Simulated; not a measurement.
# ZrSe2/ZrSe2 (1T multilayer): a band-gap study from LDA to G0W0 at the band limit

The study climbs from cheap functionals to G0W0 on ZrSe2/ZrSe2 (1T multilayer) and then asks what each convergence step is worth.

Method: density functionals, hybrids, G0W0, plane waves, PAW.

## Step 1: The starting structure

The cell holds 6 atoms: 2 Zr and 4 Se. Its edges and angles: a = 3.790 Å, b = 3.790 Å, c = 46.000 Å, α = 90.0°, β = 90.0°, γ = 120.0°. Regions: layer 1 (ZrSe2), 3 atoms (1 Zr and 2 Se); layer 2 (ZrSe2), 3 atoms (1 Zr and 2 Se). Vacuum lies along c.

The start is a generated structure, not a measured one. The default PAW set here is soft_2. Its files were made with PBE. The Coulomb interaction is cut off across the vacuum.

## Step 2: Relaxing the structure

A relaxation at this level of theory: leftover forces would pass straight into the levels.

This step: DFT, LDA, plane waves, PAW.

Input file input.yaml:

```yaml
crystal:
  lattice:
    - [3.79, 0.0, 0.0]
    - [-1.895, 3.2822362803, 0.0]
    - [0.0, 0.0, 46.0]
  atoms:
    - { symbol: Zr, position: [0.0, 0.0, 0.4319565218] }
    - { symbol: Se, position: [0.3333333333, 0.6666666667, 0.4663043478] }
    - { symbol: Se, position: [0.6666666667, 0.3333333333, 0.3976086956] }
    - { symbol: Zr, position: [0.0, 0.0, 0.5680434782] }
    - { symbol: Se, position: [0.3333333333, 0.6666666667, 0.6023913044] }
    - { symbol: Se, position: [0.6666666667, 0.3333333333, 0.5336956522] }
  periodic: [true, true, false]
kpoints:
  mp_grid: { grid: [6, 6, 1] }
hamiltonian:
  xc: lda
scf:
  occupations: { method: fermi_dirac, width: 0.02 }
relax:
  f_tol: 0.01
  max_steps: 100
  cell: {}
output:
  write_density: true
  write_potential: true
  elf: true
  volumetric_format: npy
```

Run with:

```sh
dft run input.yaml --threads 4 --pin off --max-ram 17510MiB --backend cpu --events-out ev --progress --plain --runs-dir out
```

Numbers of over 12 decimals in the logs are rounded to 6 here.

What it wrote:

```text
Engine: dft, aarch64-unknown-linux-gnu
Pseudopotentials: kind: paw
Pseudopotential: Zr, paw, valence charge 12, recommended cutoff 420 eV (normal), Zr.paw
Pseudopotential: Se, paw, valence charge 16, recommended cutoff 420 eV (normal), Se.paw
Functional definition: SPW92
  exchange = slater_x
  correlation = pw_c
Crystal: 6 atoms, lattice volume = 572.225 Å³
Basis set: ecut = 420 eV, 11205 PW (Γ)
Bands: 53, of which v1, the nominal top of the filled ones, is band 44 counted from 1 (43 counted from 0)
Symmetry: 12 space group operations
Space group: P-3m1 (ITA 164), of the structure as read, at distance tolerance 8.3e-5 Å
k-points: 7 of 36
Non-local potential: Zr, projectors of the file, l = 0: 3, l = 1: 2, l = 2: 2, l = 3: 2
Non-local potential: Se, projectors of the file, l = 0: 2, l = 1: 2, l = 2: 3, l = 3: 1
PAW form: soft (Blöchl's): semilocal exchange-correlation on the pseudo side does not see the compensation charge
PAW frozen core: Zr, regenerated for the run's functional, and the local potential with it (the file was generated under x = pbe(κ = 0.804, μ = 0.219515), c = pbe(β = 0.066725))
PAW frozen core: Se, regenerated for the run's functional, and the local potential with it (the file was generated under x = pbe(κ = 0.804, μ = 0.219515), c = pbe(β = 0.066725))
PAW one-centre angular grid: Zr, 590 points (default); XC on 64 Gauss nodes
PAW one-centre angular grid: Se, 590 points (default); XC on 64 Gauss nodes
Initial density: superposition of atomic densities (neutral atoms: chi_scale 0, normalization atom), corrected by the library's trained network
Initial wavefunctions: pseudopotential atomic-orbital guess
Functional: x = slater, c = lda
SCF iter   1: F=—  HF=-29695.725600 eV  |F-HF|=—  |Δ(HF+E_count)|=         —  Δρ=2.40e-3  dr2=2.32e-2  ethr=1.77e-3  ⟨swp⟩=12.4  Hψ=1735  notcnv=0
preconditioner: auto → Resta (q_TF=auto, 1.997 Å⁻¹)  ε∞=2.4  [insulator: Δε(μ)=0.329 eV  Ē_g=7.544 eV  σ=0.020 eV  W_gap=1.00  n_scr=82 (ndim 8)  ℏωp=8.8 eV  f_vac=0.720  D(μ)=0.00/eV (n_scr^D=0)  ε∞_Penn≈2.4  vacuum switching on, ρ_ref=4.1e-3 e/Å³]
SCF iter   2: F=—  HF=-29695.718694 eV  |F-HF|=—  |Δ(HF+E_count)|=   6.91e-3  Δρ=1.36e-3  dr2=2.34e-2  ethr=2.64e-5  ⟨swp⟩=3.9  Hψ=994  notcnv=0  defer=21
SCF iter   3: F=—  HF=-29695.717723 eV  |F-HF|=—  |Δ(HF+E_count)|=   9.71e-4  Δρ=8.85e-4  dr2=1.27e-2  ethr=2.64e-5  ⟨swp⟩=2.7  Hψ=517  notcnv=0  defer=21
SCF iter   4: F=—  HF=-29695.716914 eV  |F-HF|=—  |Δ(HF+E_count)|=   8.09e-4  Δρ=2.40e-4  dr2=4.93e-4  ethr=1.45e-5  ⟨swp⟩=2.6  Hψ=506  notcnv=0  defer=21
SCF iter   5: F=—  HF=-29695.716850 eV  |F-HF|=—  |Δ(HF+E_count)|=   6.36e-5  Δρ=8.66e-5  dr2=7.04e-5  ethr=5.60e-7  ⟨swp⟩=3.6  Hψ=701  notcnv=0  defer=21
[...]
WARN: The output density's exchange-correlation potential varies sharply where the density is thin. Do not read a vacuum level from v_tot or v_xc, or from such a field of the output density. On a cell that repeats whose density bears no net charge and no dipole along the vacuum's axis use v_es (v_loc + v_h of the components); under efield.dipole_correction with no amplitude use v_es + v_field, which holds any externa [...]
SCF converged after 7 iterations
Free energy (F): -29695.836424 eV
Harris-Foulkes:  -29695.836424 eV  (|F-HF|=1.53e-10)
Internal energy: -29695.836012 eV  (E = F + TS)
E sigma→0 (E₀):  -29695.836218 eV
Entropy (-TS):   -0.000412 eV (-0.069 meV/atom)
Fermi energy:    -5.557842 eV
--- Per-component energies (eV) ---
  E_band       = -3071.585553
  E_kinetic    = 1148.256738
  E_local      = -463597.907475  (includes V_loc(G=0)·N_el)
  E_nonlocal   = -2193.517342
  E_hartree    = 230829.944574
  E_xc         = -738.817382
  E_vxc        = -779.627405  (∫ρ·V_xc dr)
  E_paw        = -13003.515174  (= ΣΔE_a)
  E_vpaw       = 691.321729  (= ΣTr[D̂ρ^β])
  E_aug_tail   = -0.002376  (compensation charges beyond the density's cutoff)
  E_ewald      = 217850.112173
  E_core_change = 9.610251  (= ΣΔE_core)
  E_smearing   = -0.000412  (= −TS)
  E_closure    = 0.000000  (closes the sum)
  Σ components = -29695.836424   (vs F -29695.836424, Δ=0.00e0)
--- Forces (eV/Å), atoms counted from 1 ---
  atom   1  Zr    -0.00000000     0.00000000     0.00059206
  atom   2  Se     0.00000000     0.00000000     0.00027425
  atom   3  Se     0.00000000    -0.00000000     0.00082862
  atom   4  Zr    -0.00000000    -0.00000000    -0.00059206
  atom   5  Se    -0.00000000     0.00000000    -0.00082862
  atom   6  Se     0.00000000    -0.00000000    -0.00027425
  max |Σ_I F_I| component: 9.40e-18 eV/Å
--- 2D stress c σ (N/m, compression-positive) ---
       -0.000479      -0.000000       0.000000
       -0.000000      -0.000479       0.000000
        0.000000       0.000000      -0.000000
  P = ½ c Tr σ = -0.0005 N/m
--- Band table (eV; the first three rows and the last of 7) ---
  k-point 0: bands = [... 40 lower, -5.7856, -5.7856, -5.6382, -5.6382, -4.6841, -4.6841, -4.6612, -4.6612, ... 5 higher]
  k-point 1: bands = [... 40 lower, -6.7753, -6.5328, -6.3602, -6.1215, -4.7425, -4.7243, -3.8701, -3.8408, ... 5 higher]
  k-point 2: bands = [... 40 lower, -7.3195, -6.9497, -6.7319, -6.6588, -5.2661, -5.1549, -3.2718, -3.1997, ... 5 higher]
  k-point 6: bands = [... 40 lower, -8.0490, -7.8459, -7.8459, -7.5998, -3.8721, -3.8369, -3.4485, -3.4485, ... 5 higher]
  the weakly bound empty levels are not read free of the cell's end (no_gap_told)
--- Relaxed structure (6 steps of the walk, 5 accepted, 1 SCFs on fresh bases) ---
  F+E_penalty+E_count = -29695.83642368 eV   max|allowed force component| = 8.286e-4 eV/Å   (the final SCF, on the basis selected at the relaxed cell)
  cell:  # Å, volume = 549.0596 Å³
    - [3.712492, 0, 0]
    - [-1.856246, 3.215112, 0]
    - [0, 0, 46.0]
  atoms:
    - { symbol: Zr, position: [0, 0, 0.435319] }
    - { symbol: Se, position: [0.333333, 0.666667, 0.469502] }
    - { symbol: Se, position: [0.666667, 0.333333, 0.401303] }
    - { symbol: Zr, position: [0, 0, 0.564681] }
    - { symbol: Se, position: [0.333333, 0.666667, 0.598697] }
    - { symbol: Se, position: [0.666667, 0.333333, 0.530498] }
```

It took 24 s on 4 threads of Arm Neoverse V1, shared host; peak memory 1.1 GiB; 94 s of CPU time.

Relaxation path:

```
step  energy less that of the first step (eV)  largest force component (eV/Å)  volume (Å³)
   1                                   0.0000                          0.4967       572.23
   2                                   0.0162                          0.8793       547.32
   3                                  -0.1135                          0.1276       548.77
   4                                  -0.1201                          0.0112       549.35
   5                                  -0.1204                          0.0226       549.11
   6                                  -0.1205                          0.0009       549.06
  7*                                  -0.1195                          0.0008       549.06
```

Relaxation steps marked * repeat the geometry before them on a plane-wave basis chosen anew for their cell, so energy and pressure can jump there. Relaxation step 2 was tried and not accepted.

The run keeps the 12 symmetry operations that it works with, so distortions that break them were not tested.

```
cell as run  before  after  change
      a (Å)   3.790  3.712  -2.0 %
      b (Å)   3.790  3.712  -2.0 %
```

The atoms that moved most (Å, along periodic axes as changes of fractional coordinates times the final cell, across vacuum about the mean position):

```
atom     dx     dy      dz  length
 Se3  0.000  0.000   0.170   0.170
 Se5  0.000  0.000  -0.170   0.170
 Zr4  0.000  0.000  -0.155   0.155
 Zr1  0.000  0.000   0.155   0.155
 Se2  0.000  0.000   0.147   0.147
 Se6  0.000  0.000  -0.147   0.147
```

Final coordinates:

```xyz
6
Lattice="3.7125 0.0000 0.0000 -1.8562 3.2151 0.0000 0.0000 0.0000 46.0000" Properties=species:S:1:pos:R:3
Zr    0.0000    0.0000   20.0247
Se    0.0000    2.1434   21.5971
Se    1.8562    1.0717   18.4600
Zr    0.0000    0.0000   25.9753
Se    0.0000    2.1434   27.5400
Se    1.8562    1.0717   24.4029
```

## Step 3: LDA bands

Levels along a band path, at the cheap level, show where the edges lie and whether the meshes to come will hold them.

The cell differs from the one that the last finished run ended in (c 46.000 → 41.400 Å).

Input file input.yaml:

```yaml
crystal:
  lattice:
    - [3.7124920231, 0.0, 0.0]
    - [-1.8562460115, 3.2151124033, 0.0]
    - [0.0, 0.0, 41.4]
  atoms:
    - { symbol: Zr, position: [0.0, 0.0, 0.4281324749] }
    - { symbol: Se, position: [0.3333333333, 0.6666666667, 0.4661134961] }
    - { symbol: Se, position: [0.6666666667, 0.3333333333, 0.3903370596] }
    - { symbol: Zr, position: [0.0, 0.0, 0.5718675251] }
    - { symbol: Se, position: [0.3333333333, 0.6666666667, 0.6096629404] }
    - { symbol: Se, position: [0.6666666667, 0.3333333333, 0.5338865039] }
  periodic: [true, true, false]
kpoints:
  mp_grid: { grid: [6, 6, 1] }
  band_path:
    path:
      - [0, 0, 0]
      - [0.5, 0, 0]
      - [0.3333333333333, 0.3333333333333, 0]
      - [0, 0, 0]
    npoints: 10
hamiltonian:
  xc: lda
scf:
  occupations: { method: fermi_dirac, width: 0.02 }
  n_extra_bands: 6
output:
  eigenvalues: true
  forces: true
  stress: true
  write_density: true
  write_potential: true
  elf: true
  volumetric_format: npy
```

What it wrote:

```text
[...]
Crystal: 6 atoms, lattice volume = 494.154 Å³
Basis set: ecut = 420 eV, 9715 PW (Γ)
Bands: 50, of which v1, the nominal top of the filled ones, is band 44 counted from 1 (43 counted from 0)
Symmetry: 12 space group operations
[...]
k-points: 7 of 36
[...]
SCF iter   1: F=—  HF=-29695.854329 eV  |F-HF|=—  |Δ(HF+E_count)|=         —  Δρ=2.60e-3  dr2=3.07e-2  ethr=1.77e-3  ⟨swp⟩=10.6  Hψ=1656  notcnv=0
[...]
SCF iter   8: F=-29695.836434 eV  HF=-29695.836434 eV  |F-HF|=5.65e-9  |Δ(HF+E_count)|=   1.96e-7  Δρ=2.12e-6  dr2=3.32e-8  ethr=1.14e-10  ⟨swp⟩=18.3  Hψ=3510  notcnv=0
SCF 1 converged in 8 iterations: F = -29695.836434 eV  dr2 = 3.32e-8
[...]
NSCF: frozen V_eff on 31 k-points
[...]
SCF converged after 8 iterations
Free energy (F): -29695.836434 eV
[...]
Internal energy: -29695.836022 eV  (E = F + TS)
E sigma→0 (E₀):  -29695.836228 eV
Entropy (-TS):   -0.000412 eV (-0.069 meV/atom)
Fermi energy:    -5.557964 eV
[...]
--- Forces (eV/Å), atoms counted from 1 ---
  atom   1  Zr     0.00000000    -0.00000000     0.00061618
  atom   2  Se     0.00000000    -0.00000000     0.00029878
  atom   3  Se    -0.00000000     0.00000000     0.00075298
  atom   4  Zr    -0.00000000     0.00000000    -0.00061618
  atom   5  Se     0.00000000    -0.00000000    -0.00075298
  atom   6  Se    -0.00000000     0.00000000    -0.00029878
  max |Σ_I F_I| component: 1.86e-17 eV/Å
--- 2D stress c σ (N/m, compression-positive) ---
       -0.000197       0.000000       0.000000
        0.000000      -0.000197       0.000000
        0.000000       0.000000       0.000000
  P = ½ c Tr σ = -0.0002 N/m
--- Band table (eV; the first three rows and the last of 7) ---
  k-point 0: bands = [... 40 lower, -5.7858, -5.7858, -5.6383, -5.6383, -4.6842, -4.6842, -4.6613, -4.6613, ... 2 higher]
  k-point 1: bands = [... 40 lower, -6.7755, -6.5329, -6.3604, -6.1217, -4.7426, -4.7244, -3.8702, -3.8409, ... 2 higher]
  k-point 2: bands = [... 40 lower, -7.3196, -6.9498, -6.7320, -6.6589, -5.2662, -5.1550, -3.2719, -3.1998, ... 2 higher]
  k-point 6: bands = [... 40 lower, -8.0491, -7.8460, -7.8460, -7.6000, -3.8722, -3.8370, -3.4486, -3.4486, ... 2 higher]
```

The job ended after 7.8 s (4 threads; peak memory 1 GiB; 30 s of CPU time).

Numbers from this step:

- filled bands: 44
- gap: 0.1689 eV
- valence top at: Γ
- conduction bottom at: M
- least direct gap: 0.9541 eV
- cell height: 41.4 Å
- thickness between outer atoms: 9.080 Å
- ionisation potential (top face): 5.638 eV
- electron affinity (top face): 5.469 eV

The gap is indirect, with the least direct gap 0.79 eV higher.

The electronic bands at the labelled points (eV, zero at the top of the highest nominally filled band):

```
  point  band 41  band 42  band 43  band 44  band 45  band 46  band 47  band 48
      Γ    -0.15    -0.15     0.00     0.00     0.95     0.95     0.98     0.98
halfway    -1.20    -1.19    -1.01    -0.70     0.62     0.68     2.13     2.20
      M    -2.06    -1.30    -1.29    -1.03     0.17     0.30     2.61     2.62
halfway    -2.44    -2.11    -1.86    -1.56     0.97     1.20     2.53     2.56
      K    -2.41    -2.21    -2.21    -1.96     1.77     1.80     2.19     2.19
halfway    -1.94    -1.91    -1.05    -0.89     1.17     1.30     1.62     1.83
      Γ    -0.15    -0.15     0.00     0.00     0.95     0.95     0.98     0.98
```

Valence density in the ca plane at fractional y = 0.000, with atoms of Zr within 0.2 Å of it. It is the smooth field of the valence electrons, not physical close to the nuclei.

Values in e/Å³, 6 rows by 16 columns, each cell a mean:
```
0.0 0.0 0.0 0.0 0.0 0.0 0.0 0.1 2.2 2.4 0.1 0.0 0.0 0.1 2.4 2.2
0.0 0.0 0.0 0.0 0.0 0.0 0.1 0.2 0.4 0.5 0.2 0.1 0.1 0.2 0.5 0.4
0.0 0.0 0.0 0.0 0.0 0.0 0.1 0.4 0.2 0.2 0.4 0.1 0.1 0.4 0.2 0.2
0.0 0.0 0.0 0.0 0.0 0.0 0.1 0.3 0.2 0.2 0.3 0.1 0.1 0.3 0.2 0.2
0.0 0.0 0.0 0.0 0.0 0.0 0.1 0.2 0.9 0.9 0.2 0.1 0.1 0.2 0.9 0.9
0.0 0.0 0.0 0.0 0.0 0.0 0.0 0.1 2.6 2.7 0.1 0.0 0.0 0.1 2.7 2.6
```
Columns run along c (16.0 Å, from fractional 0.22 to 0.60 of the cell), rows up along a (3.7 Å). Atoms in or near the plane, at fractional coordinates: Zr at (0.43, 0.00), Zr at (0.57, 0.00).

ELF in the ca plane at fractional y = 0.000, with atoms of Zr within 0.2 Å of it. It is the smooth field of the valence electrons, not physical close to the nuclei.

Ten even steps from '0' (0.00) to '9' (0.77), each cell a mean:
```
00000000000000000001116967931110000111397696
00000000000000000123323899623331001333269983
00000000000000001357763233247763003677423323
00000000000000014689997312489985115899842137
00000000000000025799998533699996116999963358
00000000000000024789998423689986116899863248
00000000000000012578885211368874114788631125
00000000000000001245542577425542002455247752
00000000000000000012215999921210000121299995
00000000000000000000017925940000000000495297
```
Columns run along c (16.0 Å, from fractional 0.22 to 0.60 of the cell), rows up along a (3.7 Å). Atoms in or near the plane, at fractional coordinates: Zr at (0.43, 0.00), Zr at (0.57, 0.00).

## Step 4: LDA+SOC

Spin-orbit coupling can split or shift the edges; a non-collinear run measures by how much.

This step: DFT, LDA with spin-orbit coupling, plane waves, PAW.

input.yaml, the sections that differ from step 3:

```yaml
kpoints:
  mp_grid: { grid: [6, 6, 1] }
  band_path:
    path: [[0.0, 0.0, 0.0], [0.5, 0.0, 0.0], [0.3333333333, 0.3333333333, 0.0]]
    npoints: 1
scf:
  occupations: { method: fermi_dirac, width: 0.02 }
  n_extra_bands: 12
magnetization:
  noncollinear: true
  spin_orbit: true
output:
  eigenvalues: true
  forces: true
  stress: true
# crystal, hamiltonian: as in step 3
```

What it wrote:

```text
[...]
non-collinear run that drives no moment, with spin-orbit: no starting moment large enough to seed its density (crystal.atoms[].spin), no starting occupations that ask for one, no magnetisation constraint and no magnetic field, so the semilocal B_xc is pinned to zero
Crystal: 6 atoms, lattice volume = 494.154 Å³
Basis set: ecut = 420 eV, 9715 PW (Γ)
[...]
k-point 1: bands = [... 84 lower, -6.3889, -6.3889, -6.0768, -6.0768, -4.7366, -4.7366, -4.7193, -4.7193, ... 8 higher]
  k-point 2: bands = [... 84 lower, -6.8287, -6.8287, -6.5673, -6.5673, -5.2602, -5.2602, -5.1501, -5.1501, ... 8 higher]
  k-point 6: bands = [... 84 lower, -7.8166, -7.8166, -7.5975, -7.5975, -3.8654, -3.8654, -3.8308, -3.8308, ... 8 higher]
[key lines of the parts left out:]
SCF converged after 11 iterations
Magnetization: |M| = 0.0000 μB,  M = (+0.0000, +0.0000, +0.0000) μB
Free energy (F): -29698.104312 eV
Fermi energy:    -5.490174 eV
P = ½ c Tr σ = -0.2109 N/m
```

Elapsed: 42 s, on 4 threads; peak memory 3 GiB; 2.8 min of CPU time.

This step gave:

- gap: 0.01564 eV
- valence top at: Γ
- conduction bottom at: M
- least direct gap: 0.7982 eV
- ionisation potential (top face): 5.479 eV
- electron affinity (top face): 5.464 eV

The gap by band count is 0.02 eV. The coupling has all but closed it or inverted the bands, so the difference from LDA may be no measure of the shift.

## Step 5: HSE06

HSE06 mixes in a quarter of exact exchange at short range. Exchange couples all pairs of k points, which makes a full band path dear, so levels are read on the mesh and at chosen points.

This step: DFT, HSE06, plane waves, PAW.

Changes to input.yaml since step 4:

```diff
@@ -19,12 +19,11 @@
 hamiltonian:
-  xc: lda
+  xc: hse06
 scf:
-  occupations: { method: fermi_dirac, width: 0.02 }
-  n_extra_bands: 12
-magnetization:
-  noncollinear: true
-  spin_orbit: true
+  occupations: { method: fixed }
+  n_extra_bands: 6
 output:
   eigenvalues: true
-  forces: true
-  stress: true
+  write_density: true
+  write_potential: true
+  elf: true
+  volumetric_format: npy
```

What it wrote:

```text
[...]
davidson cushion auto → on  (no smearing: the cushion is to keep the highest requested band from converging to the state above it; pin scf.eigensolver.cushion to override)
Crystal: 6 atoms, lattice volume = 494.154 Å³
Basis set: ecut = 420 eV, 9715 PW (Γ)
Bands: 50, of which v1, the nominal top of the filled ones, is band 44 counted from 1 (43 counted from 0)
Symmetry: 12 space group operations
[...]
k-points: 7 of 36
[...]
k-point 0: bands = [... 40 lower, -6.1129, -6.1129, -5.9569, -5.9569, -4.1826, -4.1826, -4.1581, -4.1581, ... 2 higher]
  k-point 1: bands = [... 40 lower, -7.1757, -6.8711, -6.6774, -6.4632, -4.2538, -4.2465, -3.3181, -3.3017, ... 2 higher]
  k-point 2: bands = [... 40 lower, -7.7848, -7.4017, -7.1645, -7.0766, -4.8363, -4.7323, -2.6011, -2.5231, ... 2 higher]
  k-point 6: bands = [... 40 lower, -8.6314, -8.4030, -8.4030, -8.1893, -3.2526, -3.2034, -2.8020, -2.8020, ... 2 higher]
  the weakly bound empty levels are not read free of the cell's end (exact_exchange)
[key lines of the parts left out:]
Free energy (F): -30263.167430 eV
Fermi energy:    -5.956946 eV
```

Wall time 2.8 min (4 threads); peak memory 8.9 GiB; 11 min of CPU time.

Numbers from this step:

| Quantity | Value |
| --- | --- |
| gap | 0.8827 eV |
| valence top at | Γ |
| conduction bottom at | M |
| least direct gap | 1.774 eV |
| ionisation potential (top face) | 5.957 eV |
| electron affinity (top face) | 5.074 eV |

The gap stands +0.71 eV against LDA.

(Continued in part 2 of 2.)

[Paths, hosts, dates, memory and timing lines, banners, echoed tables and standing remarks are left out of the program output.]

[Logs are printed without paths, hosts, clocks, repeated set-up lines and the standing remarks that a program may print on its own settings, such as how far it seeks lower states.]

[Runs of the session that timed out or met a known fault of the program may be left out.]

[Cells called generated may have been cut or substituted from an entry of the Crystallography Open Database or the Materials Project.]

[Hosts, paths, dates, database ids (printed as entryN), source tags and the programs' standing remarks are cut or masked in the printed files.]
